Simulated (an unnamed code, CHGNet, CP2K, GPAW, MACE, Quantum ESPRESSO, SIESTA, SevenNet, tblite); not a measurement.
**CP2K runs on H11C3IN2 (P2_1/c) (68 atoms)**

Aim: run H11C3IN2 (P2_1/c) (68 atoms) in CP2K and see how near its forces come to a plane-wave reference.

Program: CP2K 2026.2. Level of theory: the method is named at each step. Results are calculated unless marked as measured.

**1. The structure**

The cell holds 68 atoms: 44 H, 12 C, 4 I and 8 N. Cell: a = 5.015 Å, b = 10.147 Å, c = 14.500 Å, α = 90.0°, β = 103.6°, γ = 90.0°. It derives from H11C3IN2 (P2_1/c), repeated 1×1×1. H11C3IN2, space group P2_1/c, structure from the Crystallography Open Database, 1 x 1 x 1 conventional cells; positions as listed; bonds to H set to neutron lengths (C-H 1.089, N-H 1.015, O-H 0.983, B-H 1.19 Å) where the listed ones are shorter. Then every atom was moved at random, 0.03 Å r.m.s. a Cartesian component (hydrogen 0.6 of that).

The yardstick, on the same geometry:

| Quantity | Value |
| --- | --- |
| method | Kohn-Sham DFT, PBE, SSSP efficiency 1.3.0 pseudopotentials, plane waves (Quantum ESPRESSO 7.5); sssp-pbe-1.3.0-efficiency, cutoffs 60/480 Ry, Γ point |
| r.m.s. force component | 1.381 eV/Å |
| longest force | 6.682 eV/Å |
| pressure | 3.688 GPa |
| gap (highest filled to lowest empty level) | 4.363 eV |
| time | 43 s on 2 MPI ranks of Arm Neoverse V2, shared host |
| CPU time | 87 s |

**2. PBE, DZVP-UZH, 600/50 Ry, diagonalisation**

Method: Kohn-Sham DFT, PBE, GTH-PBE pseudopotentials, Gaussian and plane waves, DZVP-MOLOPT (UZH set), diagonalisation.

Input file input.inp:

```
&GLOBAL
  PROJECT cell
  RUN_TYPE ENERGY_FORCE
  PRINT_LEVEL LOW
&END GLOBAL
&FORCE_EVAL
  METHOD QS
  STRESS_TENSOR ANALYTICAL
  &DFT
    BASIS_SET_FILE_NAME BASIS_MOLOPT_UZH
    POTENTIAL_FILE_NAME POTENTIAL_UZH
    &MGRID
      CUTOFF 600
      REL_CUTOFF 50
      NGRIDS 5
    &END MGRID
    &QS
      EPS_DEFAULT 1.0E-12
    &END QS
    &SCF
      SCF_GUESS ATOMIC
      EPS_SCF 1.0E-06
      MAX_SCF 200
      ADDED_MOS 14
      &DIAGONALIZATION
        ALGORITHM STANDARD
      &END DIAGONALIZATION
      &SMEAR ON
        METHOD FERMI_DIRAC
        ELECTRONIC_TEMPERATURE [K] 580
      &END SMEAR
      &MIXING
        METHOD BROYDEN_MIXING
        ALPHA 0.3
        NBROYDEN 8
      &END MIXING
      &PRINT
        &RESTART OFF
        &END RESTART
      &END PRINT
    &END SCF
    &XC
      &XC_FUNCTIONAL PBE
      &END XC_FUNCTIONAL
    &END XC
    &PRINT
      &MULLIKEN ON
      &END MULLIKEN
      &LOWDIN ON
      &END LOWDIN
      &MO ON
        EIGENVALUES T
        OCCUPATION_NUMBERS T
        MO_INDEX_RANGE 69 92
        &EACH
          QS_SCF 0
        &END EACH
        ADD_LAST NUMERIC
      &END MO
    &END PRINT
  &END DFT
  &SUBSYS
    &CELL
      A 5.01520 0.00000 0.00000
      B 0.00000 10.14700 0.00000
      C -3.40914 0.00000 14.09395
    &END CELL
    &TOPOLOGY
      COORD_FILE_NAME structure.xyz
      COORD_FILE_FORMAT XYZ
    &END TOPOLOGY
    &KIND H
      BASIS_SET DZVP-MOLOPT-PBE-GTH-q1
      POTENTIAL GTH-PBE-q1
    &END KIND
    &KIND C
      BASIS_SET DZVP-MOLOPT-PBE-GTH-q4
      POTENTIAL GTH-PBE-q4
    &END KIND
    &KIND I
      BASIS_SET DZVP-MOLOPT-PBE-GTH-q7
      POTENTIAL GTH-PBE-q7
    &END KIND
    &KIND N
      BASIS_SET DZVP-MOLOPT-PBE-GTH-q5
      POTENTIAL GTH-PBE-q5
    &END KIND
  &END SUBSYS
  &PRINT
    &FORCES ON
    &END FORCES
    &STRESS_TENSOR ON
    &END STRESS_TENSOR
  &END PRINT
&END FORCE_EVAL
```

Input file structure.xyz:

```xyz
68

H -0.88259 9.49394 4.13249
H 4.14741 4.38168 2.94113
H 2.43981 0.70014 9.93116
H -2.53404 5.75284 11.18750
H 3.15160 0.01076 5.28439
H 0.13662 5.06386 1.74511
H -1.56780 10.13097 8.80703
H 1.42027 5.10983 12.38915
H -0.43663 9.33494 5.73455
H 3.76171 4.28244 1.31158
H 2.07273 0.80760 8.36293
H -2.15551 5.90880 12.81662
H 3.18797 3.65485 4.91259
H 0.12840 8.71840 2.12579
H -1.61626 6.52026 9.17262
H 1.50557 1.47548 11.96435
H -0.38719 4.40299 5.20856
H 3.72278 9.51352 1.84490
H 2.00883 5.69815 8.88920
H -2.13006 0.63561 12.22129
H 2.64965 5.54026 6.11283
H 0.65598 0.49274 0.92766
H -1.06375 4.62663 7.97760
H 0.96585 9.66167 13.16079
H 2.07492 5.70921 4.45947
H 1.21893 0.62800 2.58159
H -0.44564 4.46569 9.61954
H 0.39052 9.54924 11.50870
H -0.83435 6.96723 3.89035
H 4.15179 1.90114 3.18735
H 2.45795 3.21934 10.25448
H -2.56993 8.26443 10.91957
H -0.36637 6.88413 5.56373
H 3.66613 1.81611 1.46394
H 1.98105 3.29006 8.54291
H -2.03790 8.29791 12.60535
H 2.10126 8.19015 4.45510
H 1.16863 3.13339 2.57454
H -0.56030 1.95512 9.64759
H 0.45439 7.02365 11.50940
H 2.53797 8.05662 6.20317
H 0.74818 2.98555 0.85748
H -0.95957 2.09140 7.88796
H 0.87140 7.14998 13.25085
C 2.96228 5.62702 5.08721
C 0.35614 0.55037 1.98936
C -1.36897 4.49766 8.96262
C 1.26610 9.55036 12.14490
C 3.81443 6.86901 4.91132
C -0.44943 1.79460 2.12776
C 2.77122 3.23801 9.13950
C 2.04993 8.34104 11.92616
C 2.97001 8.12886 5.13485
C 0.28827 3.06348 1.88408
C -1.34867 2.02737 8.86524
C 1.24961 7.10676 12.26822
[... 8 atom lines left out ...]
N 3.73261 4.39182 4.69681
N -0.45401 9.49353 2.31690
N -2.16447 5.66050 9.41208
N 2.04790 0.61704 11.74646
```

Command:

```console
$ OMP_NUM_THREADS=1 mpirun -np 4 cp2k.psmp -i input.inp > output.txt
```

Numbers of over 12 decimals in the logs are rounded to 6 here.

What it wrote:

```text
CP2K| version string:                                       CP2K version 2026.2
 CP2K| Input file name                                                 input.inp
 GLOBAL| Basis set file name                                    BASIS_MOLOPT_UZH
 GLOBAL| Potential file name                                       POTENTIAL_UZH
 GLOBAL| Run type                                                   ENERGY_FORCE
 GLOBAL| Total number of message passing processes                             4
 GLOBAL| Number of threads for this process                                    1
 TOTAL NUMBERS AND MAXIMUM NUMBERS
  Total number of            - Atomic kinds:                                   4
                             - Atoms:                                         68
                             - Shell sets:                                    68
                             - Shells:                                       252
                             - Primitive Cartesian functions:                336
                             - Cartesian basis functions:                    556
                             - Spherical basis functions:                    532
  Maximum angular momentum of- Orbital basis functions:                        2
                             - Local part of the GTH pseudopotential:          2
                             - Non-local part of the GTH pseudopotential:      4
 SCF PARAMETERS         Density guess:                                    ATOMIC
                        max_scf:                                             200
                        eps_scf:                                        1.00E-06
                        added MOs                                        14    0
                        Mixing method:                            BROYDEN_MIXING
                                                charge density mixing in g-space
                        Smear method:                                FERMI_DIRAC
                        Electronic temperature [K]:                        580.0
                        Electronic temperature [a.u.]:                  1.84E-03
                        Accuracy threshold:                             1.00E-10
 Extrapolation method: initial_guess
 Number of electrons:                                                        160
 Number of occupied orbitals:                                                 80
 Number of molecular orbitals:                                                94
 Number of orbital functions:                                                532
 Number of independent orbital functions:                                    532
 SCF WAVEFUNCTION OPTIMIZATION
  Step     Update method       Convergence         Total energy    Change
     1 NoMix/Diag. 0.30E+00     0.81145822      -218.1148745798 -2.18E+02
     2 Broy./Diag. 0.30E+00     0.13948320      -199.0402743976  1.91E+01
     3 Broy./Diag. 0.30E+00     0.09093252      -212.5036286897 -1.35E+01
     4 Broy./Diag. 0.30E+00     0.03915844      -219.4437666158 -6.94E+00
     5 Broy./Diag. 0.30E+00     0.01110109      -219.9696980797 -5.26E-01
     6 Broy./Diag. 0.30E+00     0.00453965      -219.9669378914  2.76E-03
     7 Broy./Diag. 0.30E+00     0.00230530      -219.9055085615  6.14E-02
[...]
16 Broy./Diag. 0.30E+00     0.00000474      -219.9285296072 -7.65E-05
    17 Broy./Diag. 0.30E+00     0.00000135      -219.9285478597 -1.83E-05
    18 Broy./Diag. 0.30E+00     0.00000089      -219.9285637605 -1.59E-05
  *** SCF run converged in    18 steps ***
  Electronic density on regular grids:       -159.9999999999        0.0000000001
  Core density on regular grids:              159.9999999998       -0.0000000002
  Total charge density on r-space grids:       -0.0000000001
  Total charge density g-space grids:          -0.0000000001
  Overlap energy of the core charge distribution:               1.66596e-05
  Self energy of the core charge distribution:               -519.371159
  Core Hamiltonian energy:                                    153.204600
  Hartree energy:                                             212.977988
  Exchange-correlation energy:                                -66.740009
  Electronic entropic energy:                                  -0.000000
  Fermi energy:                                                 0.121392
  Total energy:                                              -219.928564
  Total energy (extrapolated to T->0):                       -219.928564
 MO| EIGENVALUES AND OCCUPATION NUMBERS
 MO|
 MO|  Index      Eigenvalue [a.u.]        Eigenvalue [eV]             Occupation
 MO|     69              -0.017634              -0.479848               2.000000
 MO|     70              -0.014797              -0.402637               2.000000
 MO|     71              -0.006740              -0.183395               2.000000
 MO|     72              -0.003829              -0.104195               2.000000
 MO|     73              -0.001848              -0.050274               2.000000
 MO|     74               0.000356               0.009681               2.000000
[...]
MO|     90               0.248676               6.766805               0.000000
 MO|     91               0.253634               6.901723               0.000000
 MO|     92               0.257598               7.009585               0.000000
 MO| Sum:                                                             160.000000
 MO| E(Fermi):            0.121392 a.u.          3.303240 eV
 MO| Band gap:            0.168505 a.u.          4.585266 eV
 !-----------------------------------------------------------------------------!
                     Mulliken Population Analysis
 #  Atom  Element  Kind  Atomic population                           Net charge
       1     H        1          0.722446                              0.277554
       2     H        1          0.709669                              0.290331
       3     H        1          0.723270                              0.276730
       4     H        1          0.699828                              0.300172
       5     H        1          0.876262                              0.123738
       6     H        1          0.877515                              0.122485
[...]
# Total charge                            160.000000                 -0.000000
 !-----------------------------------------------------------------------------!
 LOWDIN POPULATION ANALYSIS
 #  Atom  Element  Kind  Atomic population                           Net charge
[...]
66     N        4          4.868891                              0.131109
      67     N        4          4.883731                              0.116269
      68     N        4          4.881091                              0.118909
 # Total charge                            160.000000                 -0.000000
 ENERGY| Total FORCE_EVAL ( QS ) energy [hartree]           -219.928559
 FORCES| Atomic forces [hartree/bohr]
 FORCES|   Atom     x               y               z               |f|
 FORCES|      1  1.15675556E-02  6.08161416E-03 -3.68668139E-02   3.91146563E-02
 FORCES|      2 -1.37234199E-02  1.13863074E-02  4.43666975E-02   4.78161489E-02
 FORCES|      3 -2.25488879E-02 -9.72973259E-03  7.62369469E-02   8.00948944E-02
 FORCES|      4 -7.68280209E-03 -5.79054412E-03 -1.87242483E-02   2.10512071E-02
 FORCES|      5 -2.05481779E-02  3.25133858E-02  1.10896376E-02   4.00290885E-02
 FORCES|      6  2.27578451E-02  3.71946244E-02 -3.87324709E-03   4.37762680E-02
[...]
FORCES|     66  5.00172657E-02  4.53168852E-02  5.76570011E-02   8.87675432E-02
 FORCES|     67  4.05077778E-02  9.27263864E-03  2.01750789E-02   4.61941089E-02
 FORCES|     68 -6.21338545E-02 -5.32039950E-03 -3.81500440E-02   7.31050504E-02
 FORCES| Sum     1.33189667E-04  7.75411079E-05  1.64102046E-04
 FORCES| Total atomic force                                       2.25125726E-04
 STRESS| Analytical stress tensor [bar]
 STRESS|                        x                   y                   z
 STRESS|      x        6.12598576735E+04  -1.70810285057E+03   3.95049181941E+03
 STRESS|      y       -1.70810285057E+03   1.83483867112E+04  -1.99229034841E+02
 STRESS|      z        3.95049181941E+03  -1.99229034841E+02   4.17185774767E+04
 STRESS| 1/3 Trace                                             4.04422739538E+04
```

Banners, paths, timers and routine set-up lines are dropped from the logs unmarked, and long logs keep their key lines alone; longer cuts are marked.

Against the reference:

| Quantity | Value |
| --- | --- |
| r.m.s. force component | 1.44 eV/Å |
| r.m.s. difference of force components | 95.23 meV/Å |
| longest difference of force vectors | 400.5 meV/Å |
| force difference over r.m.s. force | 6.898 % |
| slope of forces against the reference's | 1.042 |
| correlation of force components | 0.9986 |
| gap (highest filled to lowest empty level) | 4.585 eV |
| gap difference | 0.2219 eV |
| pressure | 4.044 GPa |
| pressure difference | 0.3565 GPa |

Length of the force difference by element (eV/Å):

```csv
element,atoms,mean,most
C,12,0.093,0.13
H,44,0.13,0.40
I,4,0.059,0.061
N,8,0.22,0.34
```

Levels nearest the highest filled one (eV from it): -0.83, -0.75, -0.53, -0.45, -0.40, -0.34, -0.25, -0.20, -0.08, -0.05, -0.04, 0.00, 4.59, 4.98, 5.17, 5.27, 5.37, 5.56, 5.88, 5.99, 6.09, 6.42, 6.56, 6.66.

Local excerpt of 9 atoms (numbers count through the whole input) about I58, one of the 4 I atoms; x, y, z are measured from there.

```csv
atom,x,y,z,distance (Å),bonds,Mulliken charge (e),Fx,Fy,Fz (eV/Å)
I58,0.00,0.00,0.00,0.00,0,-0.50,0.18,0.09,0.04
H8,1.82,1.81,-0.38,2.60,1,0.12,-1.17,-2.12,0.33
H16,1.90,-1.82,-0.81,2.76,1,0.14,0.15,-0.24,0.23
H10,0.75,0.99,2.63,2.91,1,0.15,-0.38,0.26,-0.31
H12,-1.76,2.61,0.04,3.15,1,0.16,-0.99,-0.34,-0.36
H42,-2.26,-0.31,2.18,3.16,1,0.12,-0.41,0.57,0.55
H34,0.65,-1.48,2.78,3.22,1,0.08,0.20,-0.35,0.03
H20,-1.73,-2.66,-0.55,3.22,1,0.15,2.88,0.29,1.77
H31,-2.16,-0.08,-2.52,3.32,1,0.11,0.27,-0.02,-1.57
```

Forces lie 6.9 % from the reference's.

**3. PBE, SZV-MOLOPT-SR, 600/50 Ry, TRS4 filter 1e-05, SCF 1e-06**

Method: Kohn-Sham DFT, PBE, GTH-PBE pseudopotentials, Gaussian and plane waves, SZV-MOLOPT-SR-GTH, linear-scaling purification of the density matrix.

Input file input.inp:

```
&GLOBAL
  PROJECT cell
  RUN_TYPE ENERGY_FORCE
  PRINT_LEVEL LOW
&END GLOBAL
&FORCE_EVAL
  METHOD QS
  STRESS_TENSOR ANALYTICAL
  &DFT
    BASIS_SET_FILE_NAME BASIS_MOLOPT
    POTENTIAL_FILE_NAME GTH_POTENTIALS
    &MGRID
      CUTOFF 600
      REL_CUTOFF 50
      NGRIDS 5
    &END MGRID
    &QS
      EPS_DEFAULT 1.0E-10
      LS_SCF T
    &END QS
    &LS_SCF
      PURIFICATION_METHOD TRS4
      EPS_FILTER 1.0E-05
      EPS_SCF 1.0E-06
      MAX_SCF 60
      S_PRECONDITIONER ATOMIC
      MIXING_FRACTION 0.45
      REPORT_ALL_SPARSITIES F
    &END LS_SCF
    &XC
      &XC_FUNCTIONAL PBE
      &END XC_FUNCTIONAL
    &END XC
    &PRINT
      &MULLIKEN ON
      &END MULLIKEN
    &END PRINT
  &END DFT
  &SUBSYS
    &CELL
      A 5.01520 0.00000 0.00000
      B 0.00000 10.14700 0.00000
      C -3.40914 0.00000 14.09395
    &END CELL
    &COORD
      SCALED
      H 0.02333 0.93564 0.29321
      H 0.96882 0.43182 0.20868
      H 0.96547 0.06900 0.70464
      H 0.03431 0.56695 0.79378
      H 0.88328 0.00106 0.37494
      H 0.11141 0.49905 0.12382
      H 0.11216 0.99842 0.62488
      H 0.88073 0.50358 0.87904
      H 0.18952 0.91997 0.40688
      H 0.81332 0.42204 0.09306
      H 0.81664 0.07959 0.59337
      H 0.18836 0.58232 0.90937
      H 0.87260 0.36019 0.34856
      H 0.12813 0.85921 0.15083
      H 0.12013 0.64258 0.65082
      H 0.87725 0.14541 0.84890
      H 0.17401 0.43392 0.36956
      H 0.83128 0.93757 0.13090
      H 0.82928 0.56156 0.63071
      H 0.16472 0.06264 0.86713
[... 44 atom lines left out ...]
      N 0.97079 0.43282 0.33325
      N 0.02122 0.93560 0.16439
      N 0.02237 0.55785 0.66781
      N 0.97488 0.06081 0.83344
    &END COORD
    &KIND H
      BASIS_SET SZV-MOLOPT-SR-GTH-q1
      POTENTIAL GTH-PBE-q1
    &END KIND
    &KIND C
      BASIS_SET SZV-MOLOPT-SR-GTH-q4
      POTENTIAL GTH-PBE-q4
    &END KIND
    &KIND I
      BASIS_SET SZV-MOLOPT-SR-GTH-q7
      POTENTIAL GTH-PBE-q7
    &END KIND
    &KIND N
      BASIS_SET SZV-MOLOPT-SR-GTH-q5
      POTENTIAL GTH-PBE-q5
    &END KIND
  &END SUBSYS
  &PRINT
    &FORCES ON
    &END FORCES
    &STRESS_TENSOR ON
    &END STRESS_TENSOR
  &END PRINT
&END FORCE_EVAL
```

Command:

```console
$ OMP_NUM_THREADS=1 cp2k.psmp -i input.inp > output.txt
```

What it wrote:

```text
CP2K| version string:                                       CP2K version 2026.2
 CP2K| Input file name                                                 input.inp
 GLOBAL| Basis set file name                                        BASIS_MOLOPT
 GLOBAL| Potential file name                                      GTH_POTENTIALS
[... lines left out ...]
 Re-scaling the density matrix to get the right number of electrons
[... lines left out ...]
 SCF run converged in     7 steps.
[... lines left out ...]
 ENERGY| Total FORCE_EVAL ( QS ) energy [hartree]           -219.030628
[... lines left out ...]
 FORCES|      1  3.13714817E-02  1.19882611E-02 -9.17367046E-02   9.76908964E-02
 FORCES|      2 -3.47152700E-02  1.63756932E-02  1.02874177E-01   1.09801683E-01
 FORCES|      3 -4.61496144E-02 -1.39009476E-02  1.41714461E-01   1.49686378E-01
[...]
FORCES|     67  3.89723173E-02  1.81594783E-02  4.83767830E-02   6.47218765E-02
 FORCES|     68 -6.79851193E-02 -3.56124095E-04 -6.45214167E-02   9.37289522E-02
 FORCES| Sum     9.16013976E-05  4.68199373E-05  7.74130700E-04
 FORCES| Total atomic force                                       7.80936146E-04
 STRESS| Analytical stress tensor [bar]
 STRESS|                        x                   y                   z
 STRESS|      x        1.05777237552E+05  -2.82031487663E+03   2.17069573984E+03
 STRESS|      y       -2.82031487663E+03   7.91565683831E+04  -1.10581812785E+02
 STRESS|      z        2.17069573984E+03  -1.10581812785E+02   4.17248167304E+04
 STRESS| 1/3 Trace                                             7.55528742218E+04
```

Numbers from this run, and their distance from the reference:

```yaml
r_m_s_force_component: 2.052 eV/Å
r_m_s_difference_of_force_components: 935.3 meV/Å
longest_difference_of_force_vectors: 3779 meV/Å
force_difference_over_r_m_s_force: 67.75 %
slope_of_forces_against_the_reference_s: 1.375
correlation_of_force_components: 0.9252
pressure: 7.555 GPa
pressure_difference: 3.868 GPa
energy_less_the_same_level_run_s: -0.0152 meV/atom
r_m_s_force_difference_from_the_same_level_run: 2.001 meV/Å
```

This is a coarse setting, run to see what it loses.

Against the first run (6.9 %), the force difference from the reference is 68 % (7 SCF steps against 18).

[end of part 1 of 3]

[Also dropped from logs without a mark: logging warnings of Python, and SIESTA's first energy breakdown and zero terms.]

[Logs are printed without paths, hosts, clocks, repeated set-up lines and the standing remarks that a program may print on its own settings, such as how far it seeks lower states.]

[Hosts, paths, dates, database ids (printed as entryN), source tags and the programs' standing remarks are cut or masked in the printed files.]
